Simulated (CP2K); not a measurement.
# Core excitations of oxirane

Aim: the absorption lines of gas-phase oxirane (O K and C K edges), atom by atom, and how they depend on functional, basis and the core-level correction.

Calculated with CP2K 2026.2; linear-response TDDFT with core-valence separation, all-electron GAPW.

Report form: the programs' logs are mostly left out.

### 1. Set-up

Bond lengths: C1–C2 1.503 Å, C1–O3 1.433 Å, C2–O3 1.433 Å, C1–H4 1.082 Å, C1–H5 1.082 Å, C2–H6 1.082 Å, C2–H7 1.082 Å. Angles: C1–C2–O3 58.4°, C1–C2–H6 118.5°, C1–C2–H7 118.5°, O3–C2–H6 117.5°, O3–C2–H7 117.5°, H6–C2–H7 115.0°, C2–C1–O3 58.4°, C2–C1–H4 118.5°, C2–C1–H5 118.5°, O3–C1–H4 117.5°, O3–C1–H5 117.5°, H4–C1–H5 115.0°, C1–O3–C2 63.2°.

### 2. Geometry

The start structure is a rough guess, built from the bonding pattern.

The input, run.inp:

```
&GLOBAL
  PROJECT mol
  RUN_TYPE GEO_OPT
  PRINT_LEVEL LOW
&END GLOBAL
&MOTION
  &GEO_OPT
    OPTIMIZER BFGS
    MAX_ITER 60
    MAX_FORCE 6.0E-4
    MAX_DR 6.0E-3
    RMS_DR 3.0E-3
  &END GEO_OPT
&END MOTION
&FORCE_EVAL
  &DFT
    BASIS_SET_FILE_NAME BASIS_MOLOPT_UZH
    POTENTIAL_FILE_NAME POTENTIAL_UZH
    CHARGE 0
    &MGRID
      CUTOFF 320
      REL_CUTOFF 40
    &END MGRID
    &SCF
      EPS_SCF 1.0E-6
      MAX_SCF 60
    &END SCF
    &XC
      &XC_FUNCTIONAL PBE
      &END XC_FUNCTIONAL
    &END XC
  &END DFT
  &SUBSYS
    &CELL
      ABC 10 10 10
      PERIODIC XYZ
    &END CELL
    &TOPOLOGY
      &CENTER_COORDINATES
      &END CENTER_COORDINATES
    &END TOPOLOGY
    &COORD
      C     0.751200    0.019800   -0.018600
      C    -0.751100   -0.018200   -0.023400
      O    -0.002600   -0.047100    1.198700
      H     1.244500    0.955300   -0.249400
      H     1.290800   -0.868500   -0.320900
      H    -1.243200   -0.932600   -0.328900
      H    -1.289600    0.891200   -0.257400
    &END COORD
    &KIND C
      BASIS_SET TZV2P-MOLOPT-PBE-GTH-q4
      POTENTIAL GTH-PBE-q4
    &END KIND
    &KIND O
      BASIS_SET TZV2P-MOLOPT-PBE-GTH-q6
      POTENTIAL GTH-PBE-q6
    &END KIND
    &KIND H
      BASIS_SET TZV2P-MOLOPT-PBE-GTH-q1
      POTENTIAL GTH-PBE-q1
    &END KIND
  &END SUBSYS
&END FORCE_EVAL
```

Launch:

```sh
OMP_NUM_THREADS=2 cp2k.psmp -i run.inp -o run.out
```

Elapsed: 46 s, on 2 threads of Arm Neoverse V1, shared host; peak memory 0.6 GiB.

The optimisation converged. Bond lengths (Å): C1–C2 1.472, C1–O3 1.447, C2–O3 1.447, C–H 1.093.

### 3. O K edge, PBEh(45%), aug-cc-pVTZ

One atom of each bonding pattern is excited: O3 (bonded to 2 C).

The input, run.inp:

```
&GLOBAL
  PROJECT mol
  RUN_TYPE ENERGY
  PRINT_LEVEL LOW
&END GLOBAL
&FORCE_EVAL
  &DFT
    BASIS_SET_FILE_NAME EMSL_BASIS_SETS
    POTENTIAL_FILE_NAME POTENTIAL
    AUTO_BASIS RI_XAS MEDIUM
    CHARGE 0
    &MGRID
      CUTOFF 300
      REL_CUTOFF 50
      NGRIDS 5
    &END MGRID
    &QS
      METHOD GAPW
    &END QS
    &POISSON
      PERIODIC NONE
      PSOLVER WAVELET
    &END POISSON
    &SCF
      SCF_GUESS ATOMIC
      EPS_SCF 1.0E-07
      MAX_SCF 60
    &END SCF
    &XC
      &XC_FUNCTIONAL
        &HYB_GGA_XC_PBEH
          _BETA 0.45
        &END HYB_GGA_XC_PBEH
      &END XC_FUNCTIONAL
      &HF
        FRACTION 0.45
        &MEMORY
          MAX_MEMORY 3000
        &END MEMORY
      &END HF
    &END XC
    &XAS_TDP
      &DONOR_STATES
        DEFINE_EXCITED BY_INDEX
        ATOM_LIST 3
        STATE_TYPES 1s
        N_SEARCH 3
        LOCALIZE
      &END DONOR_STATES
      TAMM_DANCOFF T
      N_EXCITED 30
      GRID O 150 200
      &KERNEL
        RI_REGION 3
        &XC_FUNCTIONAL
          &HYB_GGA_XC_PBEH
            _BETA 0.45
          &END HYB_GGA_XC_PBEH
        &END XC_FUNCTIONAL
        &EXACT_EXCHANGE
          FRACTION 0.45
        &END EXACT_EXCHANGE
      &END KERNEL
    &END XAS_TDP
    &LOCALIZE
    &END LOCALIZE
  &END DFT
  &SUBSYS
    &CELL
      ABC 11 11 11
      PERIODIC NONE
    &END CELL
    &TOPOLOGY
      &CENTER_COORDINATES
      &END CENTER_COORDINATES
    &END TOPOLOGY
    &COORD
      C     0.736087    0.021214   -0.051233
      C    -0.735933   -0.014231   -0.054957
      O    -0.001181   -0.071349    1.190880
      H     1.251590    0.971511   -0.211109
      H     1.295556   -0.877506   -0.325653
      H    -1.249606   -0.939369   -0.331119
      H    -1.296512    0.909731   -0.216809
    &END COORD
    &KIND C
      BASIS_SET aug-cc-pVTZ
      POTENTIAL ALL
    &END KIND
    &KIND O
      BASIS_SET aug-cc-pVTZ
      POTENTIAL ALL
    &END KIND
    &KIND H
      BASIS_SET aug-cc-pVTZ
      POTENTIAL ALL
    &END KIND
  &END SUBSYS
&END FORCE_EVAL
```

Elapsed: 69 s, on 2 threads; peak memory 2.8 GiB.

230 basis functions. The leading line of an atom is its first one with 35 % of the strongest within 2.5 eV of its lowest line over the strength cut. The first lines with a strength over 0.0015, states within 0.01 eV together:

| atom | energy (eV) | states | strength, one atom |
| --- | --- | --- | --- |
| O3 (bonded to 2 C) | 530.34 | 1 | 0.0343 |
|  | 530.62 | 1 | 0.0458 |
|  | 533.35 | 1 | 0.0160 |
|  | 534.46 | 1 | 0.0123 |
|  | 535.80 | 1 | 0.0024 |
|  | 536.41 | 1 | 0.0017 |
|  | 537.40 | 1 | 0.0048 |

On this uncorrected scale the thresholds (GW2X ionisation energy less its shift, from the run below) lie at O3 533.2 eV; lines above them are discretised continuum.

Broadened with Gaussians of full width 0.5 eV, alike atoms added (oscillator strength per eV; rows of zeros left out):

| E (eV) | sum |
| --- | --- |
| 529.75 | 0.001 |
| 530.00 | 0.019 |
| 530.25 | 0.077 |
| 530.50 | 0.122 |
| 530.75 | 0.081 |
| 531.00 | 0.018 |
| 531.25 | 0.001 |
| 531.50 | 0.001 |
| 531.75 | 0.001 |
| 532.75 | 0.001 |
| 533.00 | 0.008 |
| 533.25 | 0.027 |
| 533.50 | 0.024 |
| 533.75 | 0.007 |
| 534.00 | 0.004 |
| 534.25 | 0.015 |
| 534.50 | 0.023 |
| 534.75 | 0.009 |
| 535.00 | 0.001 |
| 535.50 | 0.002 |
| 535.75 | 0.004 |
| 536.00 | 0.003 |
| 536.25 | 0.003 |
| 536.50 | 0.003 |
| 536.75 | 0.001 |
| 537.00 | 0.003 |
| 537.25 | 0.014 |
| 537.50 | 0.017 |
| 537.75 | 0.013 |
| 538.00 | 0.016 |
| 538.25 | 0.009 |
| 538.50 | 0.002 |
| 538.75 | 0.001 |
| 539.00 | 0.003 |
| 539.25 | 0.009 |
| 539.50 | 0.006 |
| 539.75 | 0.001 |

### 4. GW2X correction, O K edge

Changed: GW2X switched on. The orbitals of the earlier run with this functional and basis are copied in, so most of the SCF is skipped.

Edit run.inp of step 3 so:

```diff
@@ -24,3 +24,3 @@
     &SCF
-      SCF_GUESS ATOMIC
+      SCF_GUESS RESTART
       EPS_SCF 1.0E-07
@@ -63,2 +63,4 @@
       &END KERNEL
+      &GW2X
+      &END GW2X
     &END XAS_TDP
```

Wall time 32 s (2 threads); peak memory 3.1 GiB; 58 s of CPU time.

The closing ENERGY line (-152.917 Ha) differs from the SCF total energy (-153.680 Ha); it is printed after the GW2X step and isn't used here.

Against PBEh(45%) in aug-cc-pVTZ, the leading line moves by +2.98 eV, to 533.32 eV.

| atom | GW2X shift (eV) | core ionisation energy (eV) | leading line (eV) | term value (eV) |
| --- | --- | --- | --- | --- |
| O3 | 2.98 | 536.15 | 533.32 | 2.83 |

### 5. C K edge, PBEh(45%), aug-cc-pVTZ

One atom of each bonding pattern is excited: C1 (bonded to C, O and 2 H), counted 2 times.

Edit run.inp of step 4 so:

```diff
@@ -44,3 +44,3 @@
         DEFINE_EXCITED BY_INDEX
-        ATOM_LIST 3
+        ATOM_LIST 1
         STATE_TYPES 1s
@@ -51,3 +51,3 @@
       N_EXCITED 30
-      GRID O 150 200
+      GRID C 150 200
       &KERNEL
@@ -63,4 +63,2 @@
       &END KERNEL
-      &GW2X
-      &END GW2X
     &END XAS_TDP
```

Run time: 29 s. Hardware: 2 threads; peak memory 2.8 GiB.

230 basis functions. The leading line of an atom is its first one with 35 % of the strongest within 2.5 eV of its lowest line over the strength cut. The first lines with a strength over 0.0015, states within 0.01 eV together:

| atom | energy (eV) | states | strength, one atom |
| --- | --- | --- | --- |
| C1 (bonded to C, O and 2 H), 2 alike | 284.44 | 1 | 0.0462 |
|  | 285.14 | 1 | 0.0057 |
|  | 285.66 | 1 | 0.0217 |
|  | 285.78 | 1 | 0.0166 |
|  | 286.16 | 1 | 0.0027 |
|  | 287.14 | 1 | 0.0039 |
|  | 287.70 | 1 | 0.0085 |

On this uncorrected scale the thresholds (GW2X ionisation energy less its shift, from the run below) lie at C1 287.2 eV; lines above them are discretised continuum.

Broadened with Gaussians of full width 0.5 eV, alike atoms added (oscillator strength per eV; rows of zeros left out):

| E (eV) | sum |
| --- | --- |
| 283.75 | 0.001 |
| 284.00 | 0.021 |
| 284.25 | 0.116 |
| 284.50 | 0.166 |
| 284.75 | 0.064 |
| 285.00 | 0.023 |
| 285.25 | 0.034 |
| 285.50 | 0.092 |
| 285.75 | 0.138 |
| 286.00 | 0.068 |
| 286.25 | 0.017 |
| 286.50 | 0.003 |
| 286.75 | 0.003 |
| 287.00 | 0.015 |
| 287.25 | 0.023 |
| 287.50 | 0.054 |
| 287.75 | 0.100 |
| 288.00 | 0.064 |
| 288.25 | 0.029 |
| 288.50 | 0.019 |
| 288.75 | 0.018 |
| 289.00 | 0.021 |
| 289.25 | 0.018 |
| 289.50 | 0.007 |
| 289.75 | 0.003 |
| 290.00 | 0.015 |
| 290.25 | 0.041 |
| 290.50 | 0.032 |
| 290.75 | 0.022 |
| 291.00 | 0.028 |
| 291.25 | 0.026 |
| 291.50 | 0.048 |
| 291.75 | 0.075 |
| 292.00 | 0.052 |
| 292.25 | 0.040 |
| 292.50 | 0.049 |
| 292.75 | 0.032 |
| 293.00 | 0.029 |
| 293.25 | 0.039 |
| 293.50 | 0.052 |
| 293.75 | 0.026 |

### 6. GW2X correction, C K edge

Changed: GW2X switched on. The orbitals of the earlier run with this functional and basis are copied in, so most of the SCF is skipped.

Edit run.inp of step 5 so:

```diff
@@ -63,2 +63,4 @@
       &END KERNEL
+      &GW2X
+      &END GW2X
     &END XAS_TDP
```

It took 32 s on 2 threads; peak memory 3.1 GiB.

The closing ENERGY line (-152.917 Ha) differs from the SCF total energy (-153.680 Ha); it is printed after the GW2X step and isn't used here.

Against PBEh(45%) in aug-cc-pVTZ, the leading line moves by +5.21 eV, to 289.65 eV.

| atom | GW2X shift (eV) | core ionisation energy (eV) | leading line (eV) | term value (eV) |
| --- | --- | --- | --- | --- |
| C1 | 5.21 | 292.45 | 289.65 | 2.80 |

### 7. Another functional, O K edge

Changed: functional from PBEh(45%) to PBE.

Edit run.inp of step 3 so:

```diff
@@ -30,12 +30,5 @@
       &XC_FUNCTIONAL
-        &HYB_GGA_XC_PBEH
-          _BETA 0.45
-        &END HYB_GGA_XC_PBEH
+        &PBE
+        &END PBE
       &END XC_FUNCTIONAL
-      &HF
-        FRACTION 0.45
-        &MEMORY
-          MAX_MEMORY 3000
-        &END MEMORY
-      &END HF
     &END XC
@@ -55,9 +48,5 @@
         &XC_FUNCTIONAL
-          &HYB_GGA_XC_PBEH
-            _BETA 0.45
-          &END HYB_GGA_XC_PBEH
+          &PBE
+          &END PBE
         &END XC_FUNCTIONAL
-        &EXACT_EXCHANGE
-          FRACTION 0.45
-        &END EXACT_EXCHANGE
       &END KERNEL
```

Wall time 24 s (2 threads); peak memory 1.1 GiB.

For O3 the rule picks another line of the list in the two runs, so no shift is given.

### 8. Another functional, C K edge

Changed: functional from PBEh(45%) to BHandHLYP.

Edit run.inp of step 5 so:

```diff
@@ -24,3 +24,3 @@
     &SCF
-      SCF_GUESS RESTART
+      SCF_GUESS ATOMIC
       EPS_SCF 1.0E-07
@@ -30,8 +30,7 @@
       &XC_FUNCTIONAL
-        &HYB_GGA_XC_PBEH
-          _BETA 0.45
-        &END HYB_GGA_XC_PBEH
+        &HYB_GGA_XC_BHANDHLYP
+        &END HYB_GGA_XC_BHANDHLYP
       &END XC_FUNCTIONAL
       &HF
-        FRACTION 0.45
+        FRACTION 0.5
         &MEMORY
@@ -55,8 +54,7 @@
         &XC_FUNCTIONAL
-          &HYB_GGA_XC_PBEH
-            _BETA 0.45
-          &END HYB_GGA_XC_PBEH
+          &HYB_GGA_XC_BHANDHLYP
+          &END HYB_GGA_XC_BHANDHLYP
         &END XC_FUNCTIONAL
         &EXACT_EXCHANGE
-          FRACTION 0.45
+          FRACTION 0.5
         &END EXACT_EXCHANGE
```

Run time: 68 s. Hardware: 2 threads; peak memory 2.8 GiB.

Against PBEh(45%) in aug-cc-pVTZ, the leading line moves by +1.96 eV, to 286.40 eV; the strength of C1's goes from 0.0462 to 0.0504.

### 9. Another basis, O K edge

Changed: basis from aug-cc-pVTZ to aug-pc-1.

Edit run.inp of step 3 so:

```diff
@@ -86,3 +86,3 @@
     &KIND C
-      BASIS_SET aug-cc-pVTZ
+      BASIS_SET aug-pc-1
       POTENTIAL ALL
@@ -90,3 +90,3 @@
     &KIND O
-      BASIS_SET aug-cc-pVTZ
+      BASIS_SET aug-pc-1
       POTENTIAL ALL
@@ -94,3 +94,3 @@
     &KIND H
-      BASIS_SET aug-cc-pVTZ
+      BASIS_SET aug-pc-1
       POTENTIAL ALL
```

Elapsed: 27 s, on 2 threads; peak memory 1.1 GiB; 47 s of CPU time.

Against PBEh(45%) in aug-cc-pVTZ, the leading line moves by -0.28 eV, to 530.06 eV.

| atom | energy (eV) | states | strength, one atom |
| --- | --- | --- | --- |
| O3 (bonded to 2 C) | 530.06 | 1 | 0.0351 |
|  | 530.38 | 1 | 0.0456 |
|  | 533.08 | 1 | 0.0111 |
|  | 533.11 | 1 | 0.0060 |

### 10. GW2X on another functional, C K edge

Changed: functional from PBEh(45%) to BHandHLYP and GW2X switched on. The orbitals of the earlier run with this functional and basis are copied in, so most of the SCF is skipped.

Edit run.inp of step 5 so:

```diff
@@ -30,8 +30,7 @@
       &XC_FUNCTIONAL
-        &HYB_GGA_XC_PBEH
-          _BETA 0.45
-        &END HYB_GGA_XC_PBEH
+        &HYB_GGA_XC_BHANDHLYP
+        &END HYB_GGA_XC_BHANDHLYP
       &END XC_FUNCTIONAL
       &HF
-        FRACTION 0.45
+        FRACTION 0.5
         &MEMORY
@@ -55,10 +54,11 @@
         &XC_FUNCTIONAL
-          &HYB_GGA_XC_PBEH
-            _BETA 0.45
-          &END HYB_GGA_XC_PBEH
+          &HYB_GGA_XC_BHANDHLYP
+          &END HYB_GGA_XC_BHANDHLYP
         &END XC_FUNCTIONAL
         &EXACT_EXCHANGE
-          FRACTION 0.45
+          FRACTION 0.5
         &END EXACT_EXCHANGE
       &END KERNEL
+      &GW2X
+      &END GW2X
     &END XAS_TDP
```

Wall time 32 s (2 threads); peak memory 3.1 GiB; 58 s of CPU time.

The closing ENERGY line (-152.916 Ha) differs from the SCF total energy (-153.755 Ha); it is printed after the GW2X step and isn't used here.

Against PBEh(45%) in aug-cc-pVTZ, the leading line moves by +4.70 eV, to 289.14 eV.

| atom | GW2X shift (eV) | core ionisation energy (eV) | leading line (eV) | term value (eV) |
| --- | --- | --- | --- | --- |
| C1 | 2.74 | 292.39 | 289.14 | 3.25 |

### 11. Another basis, O K edge

Changed: basis from aug-cc-pVTZ to pc-2.

Edit run.inp of step 3 so:

```diff
@@ -86,3 +86,3 @@
     &KIND C
-      BASIS_SET aug-cc-pVTZ
+      BASIS_SET pc-2
       POTENTIAL ALL
@@ -90,3 +90,3 @@
     &KIND O
-      BASIS_SET aug-cc-pVTZ
+      BASIS_SET pc-2
       POTENTIAL ALL
@@ -94,3 +94,3 @@
     &KIND H
-      BASIS_SET aug-cc-pVTZ
+      BASIS_SET pc-2
       POTENTIAL ALL
```

Elapsed: 34 s, on 2 threads; peak memory 1.3 GiB.

Against PBEh(45%) in aug-cc-pVTZ, the leading line moves by -0.12 eV, to 530.22 eV; the strength of O3's goes from 0.0343 to 0.0384. The next line of O3 over the strength cut lies 0.18 eV higher, against 0.28.

| atom | energy (eV) | states | strength, one atom |
| --- | --- | --- | --- |
| O3 (bonded to 2 C) | 530.22 | 1 | 0.0384 |
|  | 530.40 | 1 | 0.0471 |
|  | 535.97 | 1 | 0.0016 |
|  | 536.46 | 1 | 0.0337 |

### 12. The O K edge level by level

| level | exact exchange (%) | O3 (eV) |
| --- | --- | --- |
| PBE | 0 | 512.03* |
| PBEh(45%) | 45 | 530.34 |
| PBEh(45%) + GW2X | 45 | 533.32 |

Leading lines; a star marks one with a weaker line over the strength cut below it.

### 13. The C K edge level by level

| level | exact exchange (%) | C1 (eV) |
| --- | --- | --- |
| PBEh(45%) | 45 | 284.44 |
| BHandHLYP | 50 | 286.40 |
| PBEh(45%) + GW2X | 45 | 289.65 |
| BHandHLYP + GW2X | 50 | 289.14 |

Leading lines.

### 14. Results

```json
{
  "O 1s ionisation energy, PBEh(45%) + GW2X": "O3 536.15 eV",
  "C 1s ionisation energy, PBEh(45%) + GW2X": "C1 292.45 eV",
  "O K edge, leading lines, PBEh(45%) + GW2X": "O3 533.32 eV",
  "C K edge, leading lines, PBEh(45%) + GW2X": "C1 289.65 eV"
}
```

What this shows: With GW2X the ionisation energy of C1 follows the functional less (292.45 and 292.39 eV) than the term value does (2.80 and 3.25 eV). At the C K edge the leading line of C1 moves from 284.4 eV (PBEh(45%)) to 286.4 eV (BHandHLYP); with GW2X it lies at 289.6 eV (PBEh(45%)) and 289.1 eV (BHandHLYP). Lines are vertical, at one geometry, with no vibrational structure. GW2X ionisation energies and lines can be off by 1 to 2 eV either way, and a good line position may hide errors that cancel. These values hold no scalar relativity, about 0.4 eV for O 1s. Rydberg lines, and the discretised continuum above threshold, depend on the basis and the box.

[Logs are printed without paths, hosts, clocks, repeated set-up lines and the standing remarks that a program may print on its own settings, such as how far it seeks lower states.]

[Hosts, paths, dates, database ids (printed as entryN), source tags and the programs' standing remarks are cut or masked in the printed files.]
